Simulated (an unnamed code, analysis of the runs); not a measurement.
**From contact to tunnelling in a linear Ir chain**

How fast does the current decay across a gap in a linear Ir chain?

Method: DFT LDA, plane waves, PAW; relaxation of a chain's period, in the first sound run; inputs show where later runs differ, in the unnamed code.

Report form: the programs' logs are mostly left out.

**1. Starting point**

The cell holds 1 atom: 1 Ir. Cell: a = 7.500 Å, b = 7.500 Å, c = 2.623 Å, α = 90.0°, β = 90.0°, γ = 90.0°. Vacuum lies along a and b. The structure's axis is c.

**2. Relaxation of atoms and period**

Band widths follow the bond lengths, so the chain is relaxed first. The atoms and the third cell vector are free; the box across stays fixed as vacuum. Moments are seeded so that a magnetic state can form if it lies lower. A Fermi-Dirac smearing is set since the result may be a metal. The pressure printed is a third of the stress's trace over the whole box, vacuum included; only the stress along the axis is relaxed.

input.yaml

```yaml
crystal:
  lattice:
    - [7.5, 0.0, 0.0]
    - [0.0, 7.5, 0.0]
    - [0.0, 0.0, 2.6226]
  atoms:
    - { symbol: Ir, position: [0.5, 0.5, 0.0], spin: 1.0 }
magnetization:
  spin_polarized: true
kpoints:
  mp_grid: { grid: [1, 1, 31] }
scf:
  occupations: { method: fermi_dirac, width: 0.05 }
hamiltonian:
  xc: lda
relax:
  cell: { fix: [a, b, alpha, beta, gamma] }
  max_steps: 60
```

Command:

```
$ dft run input.yaml --threads 4 --pin off --max-ram 8192MiB --backend cpu --events-out ev --progress --plain --runs-dir out
```

Wall time 6.6 s (4 threads of Arm Neoverse V2, shared host); peak memory 0.37 GiB.

Step by step:

```csv
step,energy less that of the first step (eV),largest force component (eV/Å),pressure (GPa),volume (Å³)
1,0.0000,0.0000,-3.61,147.52
2,-0.4753,0.0000,-3.45,140.33
3,-0.8683,0.0000,-2.37,133.14
4,-1.0338,0.0000,0.03,125.95
5,-1.0340,0.0000,-0.08,126.20
6*,-1.0330,0.0000,-0.08,126.20
```

Relaxation steps marked * repeat the geometry before them on a plane-wave basis chosen anew for their cell, so energy and pressure can jump there.

```csv
cell as run,before,after,change
c (Å),2.623,2.244,-14.5 %
```

Final coordinates:

```cif
data_structure
_symmetry_space_group_name_H-M 'P 1'
_symmetry_Int_Tables_number 1
_cell_length_a 7.5000
_cell_length_b 7.5000
_cell_length_c 2.2435
_cell_angle_alpha 90.000
_cell_angle_beta 90.000
_cell_angle_gamma 90.000
_cell_volume 126.20
loop_
_atom_site_label
_atom_site_type_symbol
_atom_site_fract_x
_atom_site_fract_y
_atom_site_fract_z
_atom_site_occupancy
Ir1 Ir 0.50000 0.50000 0.00000 1
```

Numbers from this step:

```yaml
energy_at_zero_smearing: -11658.7834 eV
total_moment: 0.5826 μB
absolute_moment: 0.5835 μB
cell_length_along_the_wire: 2.244 Å
```

Site moment by atom:

```csv
atom,site moment (μB)
Ir1,0.405
```

The cell's length comes to 2.244 Å with an absolute moment of 0.58 μB a cell. That is -14 % against the start, more than a small adjustment.

The cell shrank by 14.5 % in its periodic edges.

**3. The wire at its relaxed period**

This step: DFT LDA, plane waves, PAW; channels and complex bands of a perfect chain (unnamed code).

At the relaxed period the Bloch states of the perfect chain are found at each energy: those that move forward count the open channels, and those that decay describe how a disturbance dies away inside the wire itself. An energy step of 0.035 eV is under the 0.039 eV that the program asks for its thermal average at 300 K.

input.yaml, the sections that differ from step 2:

```yaml
crystal:
  lattice:
    - [7.5, 0.0, 0.0]
    - [0.0, 7.5, 0.0]
    - [0.0, 0.0, 2.2435008315]
  atoms:
    - { symbol: Ir, position: [0.5, 0.5, 0.0], spin: 0.4 }
kpoints:
  mp_grid: { grid: [1, 1, 36] }
output:
  transmission:
    e_range: [-2, 2]
    de: 0.035
    kmesh: [1, 1]
    reduced_basis: true
    leads: [[0, 0]]
# magnetization, scf, hamiltonian: as in step 2
# relax: removed
```

It took 12 s on 4 threads; peak memory 0.4 GiB; 39 s of CPU time.

This step gave:

```
energy at zero smearing                                   : -11658.7860 eV
total moment                                              : 0.6095 μB
absolute moment                                           : 0.6113 μB
channels at the energy nearest the Fermi level, spin up   : 4
channels at the energy nearest the Fermi level, spin down : 6
conductance of the lead as this run defines it            : 5.001 G₀
band gap                                                  : 0 eV
```

Table of open channels of the lead by energy, zero at the Fermi level:

```csv
energy (eV),spin up,spin down
-2.00,4,4
-1.90,4,4
-1.79,6,4
-1.69,6,4
-1.58,6,4
-1.48,6,4
-1.37,6,6
-1.23,6,6
-1.12,6,6
-1.02,6,6
-0.92,6,6
-0.81,6,6
-0.70,6,6
-0.60,6,6
-0.49,6,6
-0.39,6,6
-0.28,6,6
-0.18,6,6
-0.07,4,6
-0.01,4,6
0.07,4,6
0.17,4,6
0.28,4,6
0.38,4,4
0.48,4,4
0.59,4,4
0.69,4,4
0.80,4,4
0.91,3,4
1.01,3,4
1.11,3,4
1.22,3,3
1.36,3,3
1.47,3,3
1.57,3,3
1.68,3,3
1.78,3,3
1.89,3,3
1.99,3,3
```

Spin up; the slowest values at each energy, most degenerate partners merged, listed up to 1.5 1/Å. The Im kz of the slowest decaying states by energy, zero at the Fermi level:

```csv
energy (eV),decay 1 (Å⁻¹),decay 2 (Å⁻¹),decay 3 (Å⁻¹),decay 4 (Å⁻¹)
-2.0000,0.284,0.289,1.35,1.41
-1.7550,1.33,1.39,-,-
-1.5100,1.30,1.37,-,-
-1.2650,1.28,1.34,1.48,-
-0.9850,1.25,1.31,1.46,-
-0.7400,1.22,1.29,1.44,-
-0.4950,1.20,1.26,1.41,-
-0.2500,1.17,1.24,1.39,-
-0.0050,0.255,0.255,1.14,1.21
0.2400,0.386,0.386,1.12,1.18
0.4850,0.474,0.474,1.09,1.16
0.7650,0.548,0.548,1.05,1.12
1.0100,0.144,0.600,0.600,1.02
1.2550,0.230,0.644,0.644,0.994
1.5000,0.287,0.681,0.681,0.963
1.7450,0.330,0.713,0.713,0.931
```

Spin down; the slowest values at each energy, most degenerate partners merged, listed up to 1.5 1/Å. The Im kz of the slowest decaying states by energy, zero at the Fermi level:

```csv
energy (eV),decay 1 (Å⁻¹),decay 2 (Å⁻¹),decay 3 (Å⁻¹),decay 4 (Å⁻¹)
-2.0000,0.527,0.531,1.36,1.42
-1.7550,0.397,0.402,1.33,1.39
-1.5100,0.177,0.187,1.31,1.37
-1.2650,1.28,1.34,1.49,-
-0.9850,1.25,1.32,1.46,-
-0.7400,1.23,1.29,1.44,-
-0.4950,1.20,1.27,1.42,-
-0.2500,1.18,1.24,1.39,-
-0.0050,1.15,1.21,1.37,-
0.2400,1.12,1.19,1.34,-
0.4850,0.276,0.277,1.09,1.16
0.7650,0.409,0.409,1.06,1.13
1.0100,0.487,0.487,1.03,1.10
1.2550,0.0830,0.548,0.548,1.000
1.5000,0.198,0.598,0.598,0.969
1.7450,0.262,0.640,0.640,0.937
```

By hand: the program gives 6.8888 × 10^14 S/m² over the cell's cross-section of 56.25 Å² = 5.625 × 10^-19 m², so one cell conducts 3.875 × 10^-4 S. Divided by G0 = 2e²/h = 7.748 × 10^-5 S this is 5.00 G0, a resistance of 2.58 kΩ.

At the computed energy nearest the Fermi level there are 4 spin-up and 6 spin-down channels, and the thermal average gives 5.00 G₀.

**4. The open system, stretch of the bond -0.2 Å, k-mesh 1×1×5**

This step: DFT LDA, plane waves, PAW; transmission of a junction in a chain (unnamed code).

System of this step: linear Ir chain. The cell holds 12 atoms: 12 Ir. Cell: a = 7.500 Å, b = 7.500 Å, c = 26.722 Å, α = 90.0°, β = 90.0°, γ = 90.0°. Vacuum lies along a and b. The structure's axis is c.

The cell is now read as a scatterer between two semi-infinite leads, named by two sites one period apart. The scattering states in its self-consistent potential are matched to the leads' states at each energy. One point across is taken, as for a wire in vacuum.

input.yaml

```yaml
crystal:
  lattice:
    - [7.5, 0.0, 0.0]
    - [0.0, 7.5, 0.0]
    - [0.0, 0.0, 26.7220099782]
  atoms:
    - { symbol: Ir, position: [0.5, 0.5, 0.0], spin: 0.4 }
    - { symbol: Ir, position: [0.5, 0.5, 0.083957039], spin: 0.4 }
    - { symbol: Ir, position: [0.5, 0.5, 0.167914078], spin: 0.4 }
    - { symbol: Ir, position: [0.5, 0.5, 0.251871117], spin: 0.4 }
    - { symbol: Ir, position: [0.5, 0.5, 0.335828156], spin: 0.4 }
    - { symbol: Ir, position: [0.5, 0.5, 0.419785195], spin: 0.4 }
    - { symbol: Ir, position: [0.5, 0.5, 0.496257767], spin: 0.4 }
    - { symbol: Ir, position: [0.5, 0.5, 0.580214805], spin: 0.4 }
    - { symbol: Ir, position: [0.5, 0.5, 0.664171844], spin: 0.4 }
    - { symbol: Ir, position: [0.5, 0.5, 0.748128883], spin: 0.4 }
    - { symbol: Ir, position: [0.5, 0.5, 0.832085922], spin: 0.4 }
    - { symbol: Ir, position: [0.5, 0.5, 0.916042961], spin: 0.4 }
magnetization:
  spin_polarized: true
kpoints:
  mp_grid: { grid: [1, 1, 5] }
scf:
  occupations: { method: fermi_dirac, width: 0.05 }
hamiltonian:
  xc: lda
output:
  transmission:
    e_range: [-2, 2]
    de: 0.035
    kmesh: [1, 1]
    reduced_basis: true
    leads: [[11, 0]]
  dos: { projected: true, e_range: [-4, 3] }
  write_potential: true
  write_density: true
  volumetric_format: npy
```

It took 80 s on 4 threads; peak memory 3.4 GiB.

Numbers from this step:

| Quantity | Value |
| --- | --- |
| energy at zero smearing | -139904.8970 eV |
| total moment | 6.693 μB |
| absolute moment | 6.723 μB |
| transmission at the energy nearest the Fermi level, spin up | 3.771 |
| transmission at the energy nearest the Fermi level, spin down | 5.826 |
| step of the lead's Hamiltonian | 29 meV |
| conductance of the junction | 4.801 G₀ |

The transmission by energy, zero at the Fermi level:

```csv
energy (eV),spin up,spin down
-2.000,3.45,3.15
-1.895,3.47,3.28
-1.790,3.75,3.38
-1.685,4.69,3.46
-1.615,4.65,3.51
-1.510,4.60,3.57
-1.405,4.85,3.89
-1.300,5.21,4.22
-1.195,5.43,4.56
-1.090,5.50,4.94
-0.985,5.55,5.23
-0.915,5.61,5.36
-0.810,5.73,5.50
-0.705,5.79,5.60
-0.635,5.79,5.66
-0.600,5.78,5.68
-0.495,5.65,5.74
-0.390,5.50,5.79
-0.285,5.72,5.82
-0.215,5.81,5.83
-0.110,3.79,5.82
-0.005,3.77,5.83
0.100,3.74,5.87
0.205,3.72,5.87
0.240,3.71,5.88
0.310,3.69,3.88
0.415,3.68,3.88
0.485,3.67,3.88
0.590,3.66,3.87
0.695,3.63,3.85
0.800,3.43,3.81
0.905,2.84,3.75
1.010,2.84,3.67
1.115,2.84,3.54
1.185,2.84,3.30
1.290,2.83,2.86
1.395,2.82,2.85
1.500,2.81,2.84
1.605,2.79,2.82
1.710,2.76,2.81
1.815,2.72,2.80
1.885,2.69,2.79
```

Open channels of the lead against energy, zero at the Fermi level:

```csv
energy (eV),spin up,spin down
-2.000,4,4
-1.895,4,4
-1.790,6,4
-1.685,6,4
-1.615,6,4
-1.510,6,4
-1.405,6,6
-1.300,6,6
-1.195,6,6
-1.090,6,6
-0.985,6,6
-0.915,6,6
-0.810,6,6
-0.705,6,6
-0.600,6,6
-0.495,6,6
-0.390,6,6
-0.285,6,6
-0.215,6,6
-0.110,4,6
-0.005,4,6
0.100,4,6
0.205,4,6
0.310,4,4
0.415,4,4
0.485,4,4
0.590,4,4
0.695,4,4
0.800,4,4
0.905,3,4
1.010,3,4
1.115,3,4
1.185,3,4
1.290,3,3
1.395,3,3
1.500,3,3
1.605,3,3
1.710,3,3
1.815,3,3
1.885,3,3
```

Projected DOS an atom over height of the atomic layer and energy from the Fermi level. Layers: Ir Ir Ir Ir Ir Ir Ir Ir Ir Ir Ir Ir (hydrogen named only where alone); broadened by a Gaussian of 0.15 eV, since few k-points sample the long cell.

Ten even steps from '0' (0.30 states/eV) to '9' (3.41 states/eV), each cell a mean:
```
110001100011
111112211111
222222222222
233212212332
334433334433
655654456556
777776677777
787876678787
666675576666
676684486676
888893398888
898983389898
878876678878
657659956756
434338833434
222124421222
101023320101
101021120101
010110011010
020120021020
110110011011
200310013002
```
Columns: height of the atomic layer (Å) from 2.2e-9 to 24.5; rows upwards: energy from the Fermi level (eV) from -3.98 to 1.47.

Site moment by atom:

```csv
atom,site moment (μB)
Ir1,0.443
Ir2,0.372
Ir3,0.379
Ir4,0.456
Ir5,0.440
Ir6,0.276
Ir7,0.276
Ir8,0.440
Ir9,0.456
Ir10,0.379
Ir11,0.372
Ir12,0.443
```

By hand: the program gives 6.6130 × 10^14 S/m² over the cell's cross-section of 56.25 Å² = 5.625 × 10^-19 m², so one cell conducts 3.720 × 10^-4 S. Divided by G0 = 2e²/h = 7.748 × 10^-5 S this is 4.80 G0, a resistance of 2.69 kΩ.

The conductance is 4.80 G₀, with 4 spin-up and 6 spin-down channels open in the lead. The lead's Hamiltonian steps by 29.0 meV, which the program calls too much for a lead.

**5. The open system, stretch of the bond 0.3 Å, k-mesh 1×1×5**

The bond is now opened by 0.3 Å, the other bonds kept.

The cell differs from the one that the last finished run ended in (c 26.722 → 27.222 Å).

input.yaml, the sections that differ from step 4:

```yaml
crystal:
  lattice:
    - [7.5, 0.0, 0.0]
    - [0.0, 7.5, 0.0]
    - [0.0, 0.0, 27.2220099782]
  atoms:
    - { symbol: Ir, position: [0.5, 0.5, 0.0], spin: 0.4 }
    - { symbol: Ir, position: [0.5, 0.5, 0.082414959], spin: 0.4 }
    - { symbol: Ir, position: [0.5, 0.5, 0.164829918], spin: 0.4 }
    - { symbol: Ir, position: [0.5, 0.5, 0.247244876], spin: 0.4 }
    - { symbol: Ir, position: [0.5, 0.5, 0.329659835], spin: 0.4 }
    - { symbol: Ir, position: [0.5, 0.5, 0.412074794], spin: 0.4 }
    - { symbol: Ir, position: [0.5, 0.5, 0.505510247], spin: 0.4 }
    - { symbol: Ir, position: [0.5, 0.5, 0.587925206], spin: 0.4 }
    - { symbol: Ir, position: [0.5, 0.5, 0.670340165], spin: 0.4 }
    - { symbol: Ir, position: [0.5, 0.5, 0.752755124], spin: 0.4 }
    - { symbol: Ir, position: [0.5, 0.5, 0.835170082], spin: 0.4 }
    - { symbol: Ir, position: [0.5, 0.5, 0.917585041], spin: 0.4 }
# magnetization, kpoints, scf, hamiltonian, output: as in step 4
```

The job ended after 86 s (4 threads; peak memory 3.5 GiB; 5.3 min of CPU time).

This step gave:

```yaml
energy_at_zero_smearing: -139904.9226 eV
total_moment: 7.427 μB
absolute_moment: 7.455 μB
transmission_at_the_energy_nearest_the_fermi_level_spin_up: 3.445
transmission_at_the_energy_nearest_the_fermi_level_spin_down: 5.578
step_of_the_lead_s_hamiltonian: 43.1 meV
conductance_of_the_lead_as_this_run_defines_it: 5.006 G₀
conductance_of_the_junction: 4.508 G₀
```

Transmission against energy, zero at the Fermi level:

```csv
energy (eV),spin up,spin down
-2.000,2.81,2.43
-1.790,3.00,2.62
-1.615,3.84,2.74
-1.405,3.61,3.00
-1.195,4.22,3.27
-0.985,4.55,3.57
-0.810,5.06,3.89
-0.635,5.40,4.22
-0.600,5.36,4.29
-0.390,4.66,4.74
-0.285,5.02,4.97
-0.215,4.10,5.16
-0.005,3.45,5.58
0.065,3.41,5.60
0.205,3.35,5.25
0.415,3.31,3.70
0.590,3.28,3.68
0.800,2.85,3.54
1.010,2.66,3.32
1.185,2.65,3.02
1.395,2.63,2.68
1.605,2.58,2.65
1.815,2.48,2.63
```

Projected DOS an atom over height of the atomic layer and energy from the Fermi level. Layers: Ir Ir Ir Ir Ir Ir Ir Ir Ir Ir Ir Ir (hydrogen named only where alone); broadened by a Gaussian of 0.15 eV, since few k-points sample the long cell.

Ten even steps from '_' (0.29 states/eV) to '@' (3.72 states/eV), each cell a mean:
```
____......____......____
........................
::....::::....::::....::
::::..::--::::--::..::::
--------========--------
==++++==++****++==++++==
**####****%%%%****####**
##**####**@@@@**####**##
********==@@@@==********
**++##**++@@@@++**##++**
##########%%%%##########
%%##%%%%@@####@@%%%%##%%
##%%**##%%****%%##**%%##
++**++**++====++**++**++
------==::::::::==------
::::..::..::::..::..::::
....__..__....__..__....
..__..____....____..__..
..__::__........__::__..
......__........__......
__::____::....::____::__
__::____::....::____::__
```
Columns: height of the atomic layer (Å) from 2.3e-9 to 25.0 (not evenly spaced); rows upwards: energy from the Fermi level (eV) from -3.98 to 1.47.

Site moment by atom:

```csv
atom,site moment (μB)
Ir1,0.368
Ir2,0.485
Ir3,0.461
Ir4,0.350
Ir5,0.406
Ir6,0.549
Ir7,0.549
Ir8,0.406
Ir9,0.350
Ir10,0.461
Ir11,0.485
Ir12,0.368
```

The conductance is 4.51 G₀, with 4 spin-up and 6 spin-down channels open in the lead. The conductance is 0.94 times that of the last run that gave one. The lead's Hamiltonian steps by 43.1 meV, which the program calls too much for a lead.

**6. Conductance and thermopower from T(E)**

This step: Landauer integrals over the computed T(E), interpolated linearly between its energies (analysis of the runs above).

Conductance and thermopower are moments of T(E) over the thermal window; sliding the window along E stands for a gate that leaves T(E) rigid.

This step gave:

```
conductance at 300 K, interpolated from T(E) : 4.507 G₀
thermopower at 300 K                         : 0.01850 μV/K
Lorenz number over L0                        : 0.9953
spin polarisation of the transmission        : -23.69 %
```

T(E) held rigid; rough near sharp steps of T(E). Table of conductance at 300 K by shift of the leads' level:

```csv
shift of the leads' level (eV),conductance at 300 K (G₀)
-1.65,3.17
-1.55,3.25
-1.45,3.26
-1.40,3.34
-1.30,3.54
-1.20,3.73
-1.10,3.90
-1.05,3.97
-0.95,4.14
-0.85,4.37
-0.75,4.62
-0.65,4.78
-0.60,4.81
-0.50,4.74
-0.40,4.72
-0.30,4.88
-0.20,4.62
-0.15,4.49
-0.05,4.50
0.05,4.50
0.15,4.40
0.20,4.26
0.30,3.64
0.40,3.51
0.50,3.50
0.60,3.47
0.65,3.43
0.75,3.29
0.85,3.12
0.95,3.03
1.05,2.97
1.10,2.94
1.20,2.78
1.30,2.67
1.40,2.65
1.45,2.65
1.55,2.63
1.65,2.60
```

T(E) held rigid; rough near sharp steps of T(E). Thermopower at 300 K against shift of the leads' level:

```csv
shift of the leads' level (eV),thermopower at 300 K (μV/K)
-1.65,-5.31
-1.55,0.306
-1.45,-2.33
-1.40,-4.17
-1.30,-3.95
-1.20,-3.56
-1.10,-2.85
-1.05,-2.77
-0.95,-3.50
-0.85,-4.30
-0.75,-3.41
-0.65,-1.37
-0.60,-0.142
-0.50,1.23
-0.40,-1.38
-0.30,-0.502
-0.20,5.35
-0.15,1.96
-0.05,-0.318
0.05,0.576
0.15,3.56
0.20,7.12
0.30,8.41
0.40,0.576
0.50,0.377
0.60,1.30
0.65,2.09
0.75,3.71
0.85,3.23
0.95,1.60
1.05,1.47
1.10,2.18
1.20,4.90
1.30,1.06
1.40,0.484
1.45,0.491
1.55,0.563
1.65,0.686
```

The two levels move by half the bias each and T(E) is held rigid. Table of current from the zero-bias T(E) by bias:

```csv
bias (V),current from the zero-bias T(E) (μA)
0.000,0
0.100,34.9
0.200,69.7
0.300,104
0.400,139
0.500,173
0.600,206
0.700,239
0.800,271
0.900,303
1.000,335
1.100,367
1.200,399
1.300,431
1.400,462
1.500,493
1.600,524
1.700,553
1.800,582
1.900,610
2.000,637
```

By hand, Mott's formula: S = −(π²k²T/3e) d ln T/dE, and π²k²T/3e = 7.33 μV/K × eV at 300 K. The computed T is 9.00 at -0.075 eV and 9.02 at +0.065 eV (both spins added), so d ln T/dE ≈ 0.0138 per eV and S ≈ -0.101 μV/K, against 0.0185 from the integrals.

The thermopower is 0.0185 μV/K. The Lorenz ratio is 1.00, where the Wiedemann-Franz law gives 1. Moving the level by up to 0.1 eV either way gives -0.32 to 1.7 μV/K.

**7. Transmission between the leads, stretch of the bond 0.7 Å, k-mesh 1×1×5**

This step: DFT LDA, plane waves, PAW; transmission of a junction in a chain (unnamed code).

The bond is now opened by 0.7 Å, the other bonds kept.

The cell differs from the one that the last finished run ended in (c 27.222 → 27.622 Å).

input.yaml, the sections that differ from step 5:

```yaml
crystal:
  lattice:
    - [7.5, 0.0, 0.0]
    - [0.0, 7.5, 0.0]
    - [0.0, 0.0, 27.6220099782]
  atoms:
    - { symbol: Ir, position: [0.5, 0.5, 0.0], spin: 0.4 }
    - { symbol: Ir, position: [0.5, 0.5, 0.081221491], spin: 0.4 }
    - { symbol: Ir, position: [0.5, 0.5, 0.162442982], spin: 0.4 }
    - { symbol: Ir, position: [0.5, 0.5, 0.243664473], spin: 0.4 }
    - { symbol: Ir, position: [0.5, 0.5, 0.324885964], spin: 0.4 }
    - { symbol: Ir, position: [0.5, 0.5, 0.406107454], spin: 0.4 }
    - { symbol: Ir, position: [0.5, 0.5, 0.512671055], spin: 0.4 }
    - { symbol: Ir, position: [0.5, 0.5, 0.593892546], spin: 0.4 }
    - { symbol: Ir, position: [0.5, 0.5, 0.675114036], spin: 0.4 }
    - { symbol: Ir, position: [0.5, 0.5, 0.756335527], spin: 0.4 }
    - { symbol: Ir, position: [0.5, 0.5, 0.837557018], spin: 0.4 }
    - { symbol: Ir, position: [0.5, 0.5, 0.918778509], spin: 0.4 }
# magnetization, kpoints, scf, hamiltonian, output: as in step 5
```

Run time: 91 s. Hardware: 4 threads; peak memory 3.5 GiB.

The transmission by energy, zero at the Fermi level:

```csv
energy (eV),spin up,spin down
-2.000,1.42,1.11
-1.895,1.40,1.14
-1.790,1.39,1.17
-1.685,1.71,1.22
-1.650,1.75,1.23
-1.615,1.65,1.25
-1.510,1.59,1.31
-1.405,1.68,1.40
-1.300,1.82,1.47
-1.195,2.00,1.50
-1.090,2.14,1.55
-0.985,2.24,1.61
-0.915,2.37,1.65
-0.810,2.88,1.72
-0.705,3.33,1.79
-0.600,2.64,1.88
-0.495,2.33,1.99
-0.390,2.32,2.12
-0.285,2.35,2.26
-0.215,2.14,2.41
-0.110,2.07,2.90
-0.005,2.01,3.77
0.030,1.99,3.89
0.100,1.96,3.59
0.205,1.93,2.78
0.310,1.91,2.45
0.415,1.90,2.51
0.485,1.90,2.52
0.590,1.88,2.49
0.695,1.83,2.40
0.800,1.78,2.28
0.905,1.78,2.18
1.010,1.78,2.10
1.115,1.78,2.04
1.185,1.78,1.97
1.290,1.77,1.87
1.395,1.75,1.85
1.500,1.73,1.83
1.605,1.68,1.82
1.710,1.63,1.82
1.815,1.56,1.83
1.885,1.51,1.83
```

The conductance is 2.84 G₀, with 4 spin-up and 6 spin-down channels open in the lead. The conductance is 0.63 times that of the last run that gave one. The lead's Hamiltonian steps by 79.5 meV, which the program calls too much for a lead. The largest term of the program's error estimate is 8 %.

(Part 1 of 2 ends here.)

[Logs are printed without paths, hosts, clocks, repeated set-up lines and the standing remarks that a program may print on its own settings, such as how far it seeks lower states.]

[Hosts, paths, dates, database ids (printed as entryN), source tags and the programs' standing remarks are cut or masked in the printed files.]
